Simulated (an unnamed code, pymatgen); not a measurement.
# Powder patterns of MgNb₂ZnFe with pymatgen

Aim: the powder lines of MgNb2ZnFe, from the structure by a short script. The structure is made up (other elements in a known structure type) and was relaxed with DFT (PBEsol) in that symmetry; it need not be stable.

Library: pymatgen 2026.9.24; kinematic powder neutron diffraction, constant wavelength, bound coherent scattering lengths of natural elements, Lorentz factor 1/(sin² θ cos θ), nuclear scattering alone.

## Run 1: neutrons of λ = 1.594 Å

Contents of run.py:

```python
from pymatgen.analysis.diffraction.neutron import NDCalculator
from pymatgen.core import Lattice, Structure

s = Structure.from_spacegroup(
    "P3m1", Lattice.hexagonal(2.89591, 11.12855),
    ["Nb", "Nb", "Zn", "Fe", "Mg"],
    [[1/3, 2/3, 0.82361],
     [0, 0, 0.18127],
     [0, 0, 0.61724],
     [2/3, 1/3, 0.00311],
     [1/3, 2/3, 0.40986]], tol=1e-3)
print(s.composition.formula, "|", len(s), "sites | density %.3f g/cm^3" % s.density)
calc = NDCalculator(wavelength=1.594)
pat = calc.get_pattern(s, two_theta_range=(5, 75))
rows = sorted(zip(pat.y, pat.x, pat.d_hkls, pat.hkls), key=lambda r: -r[0])[:25]
print("the strongest lines\n     I   2theta       d  hkl")
for i, tt, d, hkls in rows:
    print("%6.1f %8.3f %7.4f  " % (i, tt, d) + " ".join("(" + " ".join(map(str, h["hkl"])) + ")x%d" % h["multiplicity"] for h in hkls))
```

```console
$ python run.py
```

```text
Mg1 Nb2 Zn1 Fe1 | 5 sites | density 6.808 g/cm^3
the strongest lines
     I   2theta       d  hkl
 100.0   40.801  2.2864  (1 0 -1 2)x12
  56.1   45.114  2.0777  (1 0 -1 3)x12
  53.4   66.793  1.4480  (2 -1 -1 0)x6
  41.5   72.820  1.3427  (1 0 -1 7)x12
  40.9   50.663  1.8628  (1 0 -1 4)x12
  34.3    8.214 11.1286  (0 0 0 1)x2
  32.3   38.023  2.4466  (1 0 -1 1)x12
  30.4   41.966  2.2257  (0 0 0 5)x2
   5.2   50.898  1.8548  (0 0 0 6)x2
   5.2   64.613  1.4912  (1 0 -1 6)x12
   5.1   57.210  1.6647  (1 0 -1 5)x12
   4.1   67.431  1.4359  (2 -1 -1 1)x12
   2.3   16.470  5.5643  (0 0 0 2)x2
   2.0   60.175  1.5898  (0 0 0 7)x2
   1.2   37.059  2.5079  (1 0 -1 0)x6
   1.1   69.328  1.4013  (2 -1 -1 2)x12
   0.6   33.294  2.7821  (0 0 0 4)x2
   0.1   69.911  1.3911  (0 0 0 8)x2
   0.0   24.814  3.7095  (0 0 0 3)x2
   0.0   72.439  1.3488  (2 -1 -1 3)x12
```

It took 1 s on 4 threads of Arm Neoverse V2, on a shared host, peak memory 0.21 GiB.

20 lines are printed; the strongest is 012 at 40.80° (d = 2.286 Å).

**Reading.** The cell of run 1 is trigonal, P3m1. In the true structure no condition holds for general hkl: the lattice is primitive. The space group sets no further condition on zones or rows. Absences alone leave P3, P-3, P312, P321, P3m1, P31m, P-31m, P-3m1, P6, P-6, P6/m, P622, P6mm, P-6m2, P-62m and P6/mmm; intensities must choose among them. pymatgen writes hexagonal indices with four numbers and prints one member of each family of equal d, which need not be the member that the centring allows; its multiplicities count absent members too.

[Logs are printed without paths, hosts, clocks, repeated set-up lines and the standing remarks that a program may print on its own settings, such as how far it seeks lower states.]

[A formula made up here can match a known compound.]
